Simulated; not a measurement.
# Li2O (111) on Zr(0001): work function and capacitance, part 4 of 6

How does Li2O (111) on Zr(0001) act as a gate dielectric or work-function layer?

Plane-wave DFT, LDA, built-in PAW.

So far. Step 6 (Relaxing in the field, 7 atoms, units 1, field 0.1 V/Å): The dipole is 0.189 e·Å. Step 7 (Field on, atoms free, 7 atoms, units 1, field -0.1 V/Å): The dipole is 0.0154 e·Å.

**8. Film on the metal, relaxed, 10 atoms, units 2**

System of this step: 2 units of Li2O (111) on Zr(0001). The cell holds 10 atoms: 4 Zr, 4 Li and 2 O. Its edges and angles: a = 3.267 Å, b = 3.267 Å, c = 32.195 Å, α = 90.0°, β = 90.0°, γ = 120.0°. Regions: metal, 4 atoms (4 Zr); film, 6 atoms (4 Li and 2 O). Vacuum lies along c.

The next thickness, treated alike, to see whether the work function has settled and what the added layers screen.

Input file input.yaml:

```yaml
crystal:
  lattice:
    - [3.26683333, 0.0, 0.0]
    - [-1.63341666, 2.82916065, 0.0]
    - [0.0, 0.0, 32.194626798]
  atoms:
    - { symbol: Zr, position: [0.33333333, 0.66666667, 0.279549754] }
    - { symbol: Zr, position: [0.0, 0.0, 0.3587388422] }
    - { symbol: Zr, position: [0.33333333, 0.66666667, 0.4379279305] }
    - { symbol: Zr, position: [0.0, 0.0, 0.5171170188] }
    - { symbol: Li, position: [0.3333333333, 0.6666666667, 0.5961736893] }
    - { symbol: O, position: [0.9999999933, 6.7e-09, 0.6168864487] }
    - { symbol: Li, position: [0.6666666633, 0.3333333367, 0.6375992082] }
    - { symbol: Li, position: [0.9999999933, 6.7e-09, 0.6790247271] }
    - { symbol: O, position: [0.6666666633, 0.3333333367, 0.6997374866] }
    - { symbol: Li, position: [0.3333333333, 0.6666666667, 0.720450246] }
kpoints:
  mp_grid: { grid: [12, 12, 1] }
hamiltonian:
  xc: lda
scf:
  occupations: { method: fermi_dirac, width: 0.1 }
  convergence: { dr2_threshold: 1.0e-09 }
efield:
  axis: 3
  dipole_correction: true
  ramp_position: 0.97
  ramp_width: 0.06
relax:
  f_tol: 0.005
  max_steps: 90
  constraints: [{ sites: [0, 1] }]
output:
  dos: { projected: true, e_range: [-8, 6] }
  bader: true
  write_potential: true
  write_density: true
  volumetric_format: npy
  elf: true
```

Started as:

```sh
$ dft run input.yaml --threads 4 --pin off --max-ram 8192MiB --backend cpu --events-out ev --progress --plain --runs-dir out
```

Numbers of over 12 decimals in the logs are rounded to 6 here.

The log of the run:

```text
[...]
Crystal: 10 atoms, lattice volume = 297.555 Å³
Basis set: ecut = 420 eV, 5915 PW (Γ)
Bands: 46, of which v1, the nominal top of the filled ones, is band 36 counted from 1 (35 counted from 0)
Symmetry: 6 space group operations
[...]
k-points: 19 of 144 (time reversal used)
[...]
SCF iter   1: F=—  HF=-18230.908143 eV  |F-HF|=—  |Δ(HF+E_count)|=         —  Δρ=7.32e-3  dr2=3.45e-1  ethr=1.77e-3  p=0.092 e·Å  D=5.62e-2 V/Å  ΔV_dip=-1.81 eV  dr2_dipole=1.02e-1  V_vac-E_F(+/−)=2.44/4.25 eV  ⟨swp⟩=8.7  Hψ=3698  notcnv=0
[...]
SCF iter  14: F=-18230.861178 eV  HF=-18230.861178 eV  |F-HF|=3.64e-11  |Δ(HF+E_count)|=  1.31e-10  Δρ=2.03e-7  dr2=1.27e-10  ethr=1.39e-12  p=0.117 e·Å  D=7.09e-2 V/Å  ΔV_dip=-2.28 eV  dr2_dipole=1.00e-12  V_vac-E_F(+/−)=2.08/4.37 eV  ⟨swp⟩=7.8  Hψ=4500  notcnv=0
SCF 1 converged in 14 iterations: F = -18230.861178 eV  dr2 = 1.27e-10
[...]
relax step   1: F+E_penalty+E_count = -18230.86117767 eV  Δ(F+E_penalty+E_count) = +0.000e0 eV  max|allowed force component| = 4.273e-1 eV/Å  Δτ_max = 0.0000 Å  (14 SCF iters, accepted)
[...]
SCF iter   1: F=—  HF=-18231.117070 eV  |F-HF|=—  |Δ(HF+E_count)|=         —  Δρ=9.76e-3  dr2=6.72e0  ethr=3.10e-3  p=0.117 e·Å  D=7.09e-2 V/Å  ΔV_dip=-2.28 eV  dr2_dipole=1.66e0  V_vac-E_F(+/−)=2.14/4.42 eV  ⟨swp⟩=5.3  Hψ=2434  notcnv=0
[...]
SCF iter  19: F=-18230.938774 eV  HF=-18230.938774 eV  |F-HF|=1.60e-10  |Δ(HF+E_count)|=   1.56e-9  Δρ=4.19e-7  dr2=6.94e-10  ethr=1.39e-12  p=0.111 e·Å  D=6.73e-2 V/Å  ΔV_dip=-2.17 eV  dr2_dipole=2.37e-14  V_vac-E_F(+/−)=2.19/4.36 eV  ⟨swp⟩=8.1  Hψ=4607  notcnv=0
SCF 2 converged in 19 iterations: F = -18230.938774 eV  dr2 = 6.94e-10
relax step   2: F+E_penalty+E_count = -18230.93877355 eV  Δ(F+E_penalty+E_count) = -7.760e-2 eV  max|allowed force component| = 2.885e-1 eV/Å  Δτ_max = 0.1933 Å  (19 SCF iters, accepted)
[...]
SCF iter  16: F=-18231.001816 eV  HF=-18231.001816 eV  |F-HF|=1.38e-10  |Δ(HF+E_count)|=  3.78e-10  Δρ=2.62e-7  dr2=2.19e-10  ethr=1.39e-12  p=0.120 e·Å  D=7.30e-2 V/Å  ΔV_dip=-2.35 eV  dr2_dipole=9.69e-12  V_vac-E_F(+/−)=2.01/4.36 eV  ⟨swp⟩=6.8  Hψ=5256  notcnv=0
SCF 3 converged in 16 iterations: F = -18231.001816 eV  dr2 = 2.19e-10
relax step   3: F+E_penalty+E_count = -18231.00181607 eV  Δ(F+E_penalty+E_count) = -6.304e-2 eV  max|allowed force component| = 1.417e-1 eV/Å  Δτ_max = 0.1939 Å  (16 SCF iters, accepted)
[...]
relax step   4: F+E_penalty+E_count = -18231.06152746 eV  Δ(F+E_penalty+E_count) = -5.971e-2 eV  max|allowed force component| = 1.072e-1 eV/Å  Δτ_max = 0.1976 Å  (17 SCF iters, accepted)
[...]
relax step   5: F+E_penalty+E_count = -18231.10566878 eV  Δ(F+E_penalty+E_count) = -4.414e-2 eV  max|allowed force component| = 1.375e-1 eV/Å  Δτ_max = 0.1920 Å  (20 SCF iters, accepted)
[...]
relax step   6: F+E_penalty+E_count = -18231.12406657 eV  Δ(F+E_penalty+E_count) = -1.840e-2 eV  max|allowed force component| = 2.319e-1 eV/Å  Δτ_max = 0.1946 Å  (24 SCF iters, accepted)
[...]
relax step   7: F+E_penalty+E_count = -18231.13361958 eV  Δ(F+E_penalty+E_count) = -9.553e-3 eV  max|allowed force component| = 5.319e-2 eV/Å  Δτ_max = 0.1140 Å  (18 SCF iters, accepted)
[...]
relax step   8: F+E_penalty+E_count = -18231.13429120 eV  Δ(F+E_penalty+E_count) = -6.716e-4 eV  max|allowed force component| = 2.445e-2 eV/Å  Δτ_max = 0.0235 Å  (11 SCF iters, accepted)
SCF iter   1: F=—  HF=-18231.134443 eV  |F-HF|=—  |Δ(HF+E_count)|=         —  Δρ=1.62e-4  dr2=1.20e-3  ethr=1.00e-5  p=0.128 e·Å  D=7.75e-2 V/Å  ΔV_dip=-2.50 eV  dr2_dipole=2.91e-5  V_vac-E_F(+/−)=1.87/4.37 eV  ⟨swp⟩=2.0  Hψ=1479  notcnv=0
[...]
SCF iter   9: F=-18231.134355 eV  HF=-18231.134355 eV  |F-HF|=1.42e-10  |Δ(HF+E_count)|=  3.13e-10  Δρ=2.50e-7  dr2=4.09e-10  ethr=1.39e-12  p=0.127 e·Å  D=7.75e-2 V/Å  ΔV_dip=-2.49 eV  dr2_dipole=1.08e-11  V_vac-E_F(+/−)=1.87/4.37 eV  ⟨swp⟩=6.3  Hψ=5435  notcnv=0
SCF 9 converged in 9 iterations: F = -18231.134355 eV  dr2 = 4.09e-10
relax step   9: F+E_penalty+E_count = -18231.13435506 eV  Δ(F+E_penalty+E_count) = -6.386e-5 eV  max|allowed force component| = 4.105e-3 eV/Å  Δτ_max = 0.0035 Å  (9 SCF iters, accepted)
[...]
SCF converged after 9 iterations
Free energy (F): -18231.134355 eV
[...]
Internal energy: -18230.893550 eV  (E = F + TS)
E sigma→0 (E₀):  -18231.013953 eV
Entropy (-TS):   -0.240805 eV (-24.080 meV/atom)
Fermi energy:    3.771739 eV
Dipole field:    D = 0.077489 V/Å  (p = 0.127422 e·Å, saw-weighted, corrected)
Work function:   Φ+ = 1.8708 eV   Φ− = 4.3656 eV
[...]
--- Forces (eV/Å), atoms counted from 1 ---
  atom   1  Zr     0.00000000    -0.00000000     0.78613428
  atom   2  Zr    -0.00000000     0.00000000    -0.78648962
  atom   3  Zr    -0.00000000     0.00000000     0.00046143
  atom   4  Zr     0.00000000    -0.00000000     0.00046818
  atom   5  Li     0.00000000     0.00000000    -0.00130489
  atom   6  O     -0.00000000    -0.00000000    -0.00009333
  atom   7  Li    -0.00000000    -0.00000000     0.00383553
  atom   8  Li     0.00000000     0.00000000     0.00141734
  atom   9  O     -0.00000000     0.00000000    -0.00006334
  atom  10  Li    -0.00000000    -0.00000000    -0.00410517
  max |Σ_I F_I| component: 2.60e-4 eV/Å
--- Band table (eV; the first three rows and the last of 19) ---
  k-point 0: bands = [... 32 lower, 3.7383, 3.7604, 4.3740, 4.4755, 4.4755, 4.5177, 4.5177, 4.7336, ... 6 higher]
  k-point 1: bands = [... 32 lower, 3.6825, 3.8705, 4.0558, 4.2570, 4.3235, 4.4070, 4.6050, 4.6625, ... 6 higher]
  k-point 2: bands = [... 32 lower, 3.3395, 3.5306, 3.7026, 3.9590, 4.1212, 4.2200, 4.4480, 4.8260, ... 6 higher]
  k-point 18: bands = [... 32 lower, 2.6762, 3.0295, 3.2107, 3.5358, 3.8625, 3.9055, 3.9544, 4.0571, ... 6 higher]
--- Relaxed structure (9 steps of the walk, 9 accepted, 0 SCFs on fresh bases) ---
  F+E_penalty+E_count = -18231.13435506 eV   max|allowed force component| = 4.105e-3 eV/Å
  atoms:
    - { symbol: Zr, position: [0.333333, 0.666667, 0.279550] }
    - { symbol: Zr, position: [0, -2.0674095212861935e-17, 0.358739] }
    - { symbol: Zr, position: [0.333333, 0.666667, 0.436342] }
    - { symbol: Zr, position: [-9.108507674477428e-19, -1.703069213470684e-17, 0.512791] }
    - { symbol: Li, position: [0.333333, 0.666667, 0.575810] }
    - { symbol: O, position: [1.0, 1.0119787998158457e-17, 0.589707] }
    - { symbol: Li, position: [0.666667, 0.333333, 0.609122] }
    - { symbol: Li, position: [1.0, 1.1632572711932693e-17, 0.650050] }
    - { symbol: O, position: [0.666667, 0.333333, 0.668904] }
    - { symbol: Li, position: [0.333333, 0.666667, 0.688735] }
--- Bader charges: 10 sites ---
  site symbol  charge [e]  shift [e] shared [e]
     0     Zr     -0.0749     0.0000    -0.0749
     1     Zr      0.0871     0.0000     0.0868
     2     Zr     -0.0360     0.0000    -0.0374
     3     Zr      0.0728     0.0001     0.0691
     4     Li      0.8078     0.0010     0.8078
     5      O     -1.6583     0.0020    -1.6583
     6     Li      0.8362     0.0012     0.8362
     7     Li      0.8374     0.0011     0.8374
     8      O     -1.7255     0.0020    -1.7255
     9     Li      0.8587     0.0008     0.8587
  maxima off the nuclei: 1, with 0.0054 electrons
  on the straight line to a nucleus their density falls by 1.1e-6 of itself; PAW files or a low cutoff
  can make one that falls by little (a run on other files and one at a higher cutoff tell): if they did, read the shared
  charge, to which what the maxima have on the atom's side is counted
  estimated error of the sums over rays = 4.5e-4 e
```

Run time: 99 s. Hardware: 4 threads of Arm Neoverse V1, shared host; peak memory 0.79 GiB; 6.5 min of CPU time.

Step by step:

```csv
step,energy less that of the first step (eV),largest force component (eV/Å)
1,0.0000,0.4273
2,-0.0776,0.2885
3,-0.1406,0.1417
4,-0.2003,0.1072
5,-0.2445,0.1375
6,-0.2629,0.2319
7,-0.2724,0.0532
8,-0.2731,0.0245
9,-0.2732,0.0041
```

Forces are held to the 6 operations that the run works with; a distortion that breaks them can't arise in this run.

The atoms that moved most (Å):

```csv
atom,dx,dy,dz,length
Li10,0.000,0.000,-1.021,1.021
O9,0.000,0.000,-0.993,0.993
Li8,0.000,0.000,-0.933,0.933
Li7,0.000,0.000,-0.917,0.917
O6,0.000,0.000,-0.875,0.875
Li5,0.000,0.000,-0.656,0.656
Zr4,0.000,0.000,-0.139,0.139
Zr3,0.000,0.000,-0.051,0.051
```

This step gave:

```
energy at zero smearing        : -18231.0140 eV
work function, upper face      : 1.871 eV
work function, lower face      : 4.366 eV
dipole along the normal        : 0.1274 e·Å
step between the vacuum levels : -2.495 eV
```

The density of states has structure finer than the step of the table below, so its rows give means over 0.25 eV, whole bins alone (the curve runs from -8 to 1.37 eV). Peaks (eV: height): -4.910: 14.0, -4.110: 12.5, -3.890: 16.0, -0.740: 13.2, 0.000: 13.4, 1.020: 11.7, 1.160: 23.0.

Table of density of states by energy, zero at the Fermi level; means over each step:

energy (eV), density of states (states/eV a cell) and a bar:
```
    -6.25        0.0 
    -6.00        2.5 ########
    -5.75        4.8 ###############
    -5.50        2.4 ########
    -5.25        3.9 #############
    -5.00        7.3 #######################
    -4.75        6.4 ####################
    -4.50        4.2 ##############
    -4.25        5.3 #################
    -4.00        8.7 ############################
    -3.75        3.1 ##########
    -3.50        2.1 #######
    -3.25        1.2 ####
    -3.00        1.6 #####
    -2.75        2.9 #########
    -2.50        4.3 ##############
    -2.25        4.6 ###############
    -2.00        6.1 ####################
    -1.75        4.2 #############
    -1.50        3.7 ############
    -1.25        3.7 ############
    -1.00        4.2 #############
    -0.75        8.7 ############################
    -0.50        4.2 #############
    -0.25        5.7 ##################
     0.00        8.3 ###########################
     0.25        6.1 ####################
     0.50        8.2 ##########################
     0.75        6.7 #####################
     1.00        9.3 ##############################
```

Projected DOS per atom over height of the atomic layer and energy from the Fermi level. Layers: Zr Zr Zr Zr LiO Li Li O Li from below.

Ten even steps from '_' (0.0 states/eV) to '@' (5.4 states/eV), each cell a mean:
```
--------__________
--::::::__________
--::::::__________
==..::==__________
::::--::__________
::::::::__________
........__________
::::::::__________
..::::..__________
........__________
__________________
______________::__
________..____@@__
________..____==__
________--____==__
________..____..__
________::____..__
__________________
__________________
__________________
__________________
__________________
```
Columns: height of the atomic layer (Å) from 9 to 22.2 (not evenly spaced); rows upwards: energy from the Fermi level (eV) from -7.95 to 1.29.

Valence density in the ca plane at fractional y = 0.000, with atoms of Zr and O and Li within 0.2 Å of it. It is the smooth field of the valence electrons, not physical close to the nuclei.

Values in e/Å³, 5 rows by 16 columns, each cell a mean:
```
0.2 1.4 2.9 0.3 0.2 0.2 1.6 2.8 0.4 2.9 0.8 1.7 0.2 0.0 0.0 0.0
0.2 0.3 0.5 0.2 0.3 0.2 0.3 0.5 0.1 0.3 0.2 0.1 0.2 0.0 0.0 0.0
0.3 0.2 0.2 0.2 0.5 0.3 0.2 0.2 0.1 0.1 0.1 0.2 0.3 0.1 0.0 0.0
0.2 0.5 1.0 0.2 0.3 0.2 0.5 1.0 0.2 0.6 0.2 0.2 0.2 0.0 0.0 0.0
0.2 1.8 3.3 0.4 0.2 0.2 1.9 3.2 0.5 4.2 1.1 3.3 0.2 0.0 0.0 0.0
```
Columns run along c (16.0 Å, from fractional 0.30 to 0.79 of the cell), rows up along a (3.3 Å). Atoms in or near the plane, at fractional coordinates: Zr at (0.36, 0.00), Zr at (0.51, 0.00), O at (0.59, 0.00), Li at (0.65, 0.00).

Electrostatic potential energy in the ca plane at fractional y = 0.000, with atoms of Zr and O and Li within 0.2 Å of it. With pseudopotentials it is smooth inside the atoms' cores, unlike the true potential.

Ten even steps from '0' (-62 eV) to '9' (6 eV), each cell a mean:
```
99973001689999998610027995348975579999999999
99986435899999999853468999789998899999999999
89999888999888899988889999999999999999999999
89999999999877899999999999999999999999999999
89999999999877899999999999999999999999999999
99998667899988999876689999999999999999999999
99985113799999999731148997569987789999999999
99972000589999998500027984137974479999999999
```
Columns run along c (16.0 Å, from fractional 0.30 to 0.79 of the cell; values clipped at the 3rd and 97th percentile), rows up along a (3.3 Å). Atoms in or near the plane, at fractional coordinates: Zr at (0.36, 0.00), Zr at (0.51, 0.00), O at (0.59, 0.00), Li at (0.65, 0.00).

ELF in the ca plane at fractional y = 0.000, with atoms of Zr and O and Li within 0.2 Å of it. It is the smooth field of the valence electrons, not physical close to the nuclei.

Ten even steps from '0' (0.20 × 1e-1) to '9' (9.38 × 1e-1), each cell a mean:
```
65237657524666651575683278678317710000000000
33214775223222332257751147886200012110000000
12221221222122122222221113442002455311000000
21343222431244213322233100000014676311000000
21332112331133113321223101110013675311000000
22212443122111222134421135764100234210000000
44226877423444541377772168887303200100000000
65248427624677751572483277468329920000000000
```
Columns run along c (16.0 Å, from fractional 0.30 to 0.79 of the cell), rows up along a (3.3 Å). Atoms in or near the plane, at fractional coordinates: Zr at (0.36, 0.00), Zr at (0.51, 0.00), O at (0.59, 0.00), Li at (0.65, 0.00).

The relaxation took 9 steps and lowered the energy by 0.27 eV; the largest force on the free atoms ends at 0.0041 eV/Å.

The work function is now 1.87 eV, -2.44 eV from the bare metal.

**9. Single point, 10 atoms, units 2, field 0.1 V/Å**

Input file input.yaml:

```yaml
crystal:
  lattice:
    - [3.2668333279, -2.9e-09, 0.0]
    - [-1.6334166614, 2.8291606533, 0.0]
    - [0.0, 0.0, 32.194626798]
  atoms:
    - { symbol: Zr, position: [0.3333333333, 0.6666666667, 0.279549754] }
    - { symbol: Zr, position: [0.0, 0.0, 0.3587388422] }
    - { symbol: Zr, position: [0.3333333333, 0.6666666667, 0.4363423425] }
    - { symbol: Zr, position: [0.0, 0.0, 0.5127912584] }
    - { symbol: Li, position: [0.3333333333, 0.6666666667, 0.5758100765] }
    - { symbol: O, position: [1.0, 0.0, 0.5897074457] }
    - { symbol: Li, position: [0.6666666667, 0.3333333333, 0.6091224455] }
    - { symbol: Li, position: [1.0, 0.0, 0.6500496163] }
    - { symbol: O, position: [0.6666666667, 0.3333333333, 0.6689036828] }
    - { symbol: Li, position: [0.3333333333, 0.6666666667, 0.6887345243] }
kpoints:
  mp_grid: { grid: [12, 12, 1] }
hamiltonian:
  xc: lda
scf:
  occupations: { method: fermi_dirac, width: 0.1 }
  convergence: { dr2_threshold: 1.0e-10 }
efield:
  axis: 3
  dipole_correction: true
  ramp_position: 0.97
  ramp_width: 0.06
  amplitude: 0.1
output:
  write_potential: true
  write_density: true
  volumetric_format: npy
```

The log of the run:

```text
[...]
Crystal: 10 atoms, lattice volume = 297.555 Å³
Basis set: ecut = 420 eV, 5915 PW (Γ)
Bands: 46, of which v1, the nominal top of the filled ones, is band 36 counted from 1 (35 counted from 0)
Symmetry: 6 space group operations
[...]
k-points: 19 of 144 (time reversal used)
[...]
k-point 0: bands = [... 32 lower, 3.7390, 3.7976, 4.3835, 4.4868, 4.4868, 4.5284, 4.5284, 4.7416, ... 6 higher]
  k-point 1: bands = [... 32 lower, 3.6818, 3.9130, 4.0666, 4.2671, 4.3297, 4.4186, 4.6163, 4.6733, ... 6 higher]
  k-point 2: bands = [... 32 lower, 3.3477, 3.5407, 3.7129, 3.9664, 4.1307, 4.2600, 4.4576, 4.8370, ... 6 higher]
  k-point 18: bands = [... 32 lower, 2.6871, 3.0403, 3.2213, 3.5463, 3.8742, 3.9169, 3.9652, 4.0678, ... 6 higher]
[key lines of the parts left out:]
SCF converged after 23 iterations
Free energy (F): -18231.152011 eV
Fermi energy:    3.782517 eV
Dipole field:    D = 0.137106 V/Å  (p = 0.225457 e·Å, saw-weighted, corrected)
```

Elapsed: 21 s, on 4 threads; peak memory 0.79 GiB.

The dipole is 0.225 e·Å.

**10. Single point, 10 atoms, units 2, field -0.1 V/Å**

input.yaml, as its differences from that of step 9:

```diff
@@ -28,3 +28,3 @@
   ramp_width: 0.06
-  amplitude: 0.1
+  amplitude: -0.1
 output:
```

The log of the run:

```text
[...]
Crystal: 10 atoms, lattice volume = 297.555 Å³
Basis set: ecut = 420 eV, 5915 PW (Γ)
Bands: 46, of which v1, the nominal top of the filled ones, is band 36 counted from 1 (35 counted from 0)
Symmetry: 6 space group operations
[...]
k-points: 19 of 144 (time reversal used)
[...]
k-point 0: bands = [... 32 lower, 3.7026, 3.7471, 4.3569, 4.4566, 4.4566, 4.4993, 4.4993, 4.7177, ... 6 higher]
  k-point 1: bands = [... 32 lower, 3.6753, 3.8249, 4.0375, 4.2392, 4.3099, 4.3878, 4.5862, 4.6441, ... 6 higher]
  k-point 2: bands = [... 32 lower, 3.3236, 3.5128, 3.6847, 3.9440, 4.1040, 4.1773, 4.4309, 4.8073, ... 6 higher]
  k-point 18: bands = [... 32 lower, 2.6578, 3.0111, 3.1925, 3.5177, 3.8432, 3.8866, 3.9361, 4.0389, ... 6 higher]
[key lines of the parts left out:]
SCF converged after 26 iterations
Free energy (F): -18231.126578 eV
Fermi energy:    3.753403 eV
Dipole field:    D = 0.016882 V/Å  (p = 0.027761 e·Å, saw-weighted, corrected)
```

Wall time 23 s (4 threads); peak memory 0.79 GiB.

The dipole is 0.0278 e·Å.

**11. Relaxing in the field, 10 atoms, units 2, field 0.1 V/Å**

The same pair of relaxations in the field for this thickness.

input.yaml, as its differences from that of step 10:

```diff
@@ -28,3 +28,7 @@
   ramp_width: 0.06
-  amplitude: -0.1
+  amplitude: 0.1
+relax:
+  f_tol: 0.001
+  max_steps: 60
+  constraints: [{ sites: [0, 1] }]
 output:
```

The log of the run:

```text
[...]
Crystal: 10 atoms, lattice volume = 297.555 Å³
Basis set: ecut = 420 eV, 5915 PW (Γ)
Bands: 46, of which v1, the nominal top of the filled ones, is band 36 counted from 1 (35 counted from 0)
Symmetry: 6 space group operations
[...]
k-points: 19 of 144 (time reversal used)
[...]
- { symbol: Zr, position: [-8.881784196952785e-17, 1.3322676294177097e-17, 0.512772] }
    - { symbol: Li, position: [0.333333, 0.666667, 0.575861] }
    - { symbol: O, position: [1.000000, 1.3322676411307164e-17, 0.589934] }
    - { symbol: Li, position: [0.666667, 0.333333, 0.609231] }
    - { symbol: Li, position: [1.000000, 1.3322676411307164e-17, 0.650131] }
    - { symbol: O, position: [0.666667, 0.333333, 0.669118] }
    - { symbol: Li, position: [0.333333, 0.666667, 0.688684] }
[key lines of the parts left out:]
SCF converged after 8 iterations
Free energy (F): -18231.152141 eV
Fermi energy:    3.791995 eV
Dipole field:    D = 0.138591 V/Å  (p = 0.227898 e·Å, saw-weighted, corrected)
```

It took 42 s on 4 threads; peak memory 0.73 GiB.

The steps of the relaxation:

```csv
step,energy less that of the first step (eV),largest force component (eV/Å)
1,0.0000,0.0218
2,-0.0001,0.0171
3,-0.0001,0.0071
4,-0.0001,0.0045
5,-0.0001,0.0001
```

The run keeps the 6 symmetry operations that it works with, so distortions that break them were not tested.

The relaxed structure:

```cif
data_structure
_symmetry_space_group_name_H-M 'P 1'
_symmetry_Int_Tables_number 1
_cell_length_a 3.2668
_cell_length_b 3.2668
_cell_length_c 32.1946
_cell_angle_alpha 90.000
_cell_angle_beta 90.000
_cell_angle_gamma 120.000
_cell_volume 297.56
loop_
_atom_site_label
_atom_site_type_symbol
_atom_site_fract_x
_atom_site_fract_y
_atom_site_fract_z
_atom_site_occupancy
Zr1 Zr 0.33333 0.66667 0.27955 1
Zr2 Zr 0.00000 0.00000 0.35874 1
Zr3 Zr 0.33333 0.66667 0.43637 1
Zr4 Zr 0.00000 0.00000 0.51277 1
Li5 Li 0.33333 0.66667 0.57586 1
O6 O 0.00000 0.00000 0.58993 1
Li7 Li 0.66667 0.33333 0.60923 1
Li8 Li 0.00000 0.00000 0.65013 1
O9 O 0.66667 0.33333 0.66912 1
Li10 Li 0.33333 0.66667 0.68868 1
```

The relaxation took 5 steps and lowered the energy by 1.3e-4 eV; the largest force on the free atoms ends at 1.4e-4 eV/Å.

The dipole is 0.228 e·Å.

[end of part 4 of 6]

[Logs are printed without paths, hosts, clocks, repeated set-up lines and the standing remarks that a program may print on its own settings, such as how far it seeks lower states.]

[Hosts, paths, dates, database ids (printed as entryN), source tags and the programs' standing remarks are cut or masked in the printed files.]

[Maps of the electrostatic potential energy from the program leave out the sawtooth potential of an applied field or a dipole correction, so their vacuum need not be flat; planar profiles and work functions include it.]
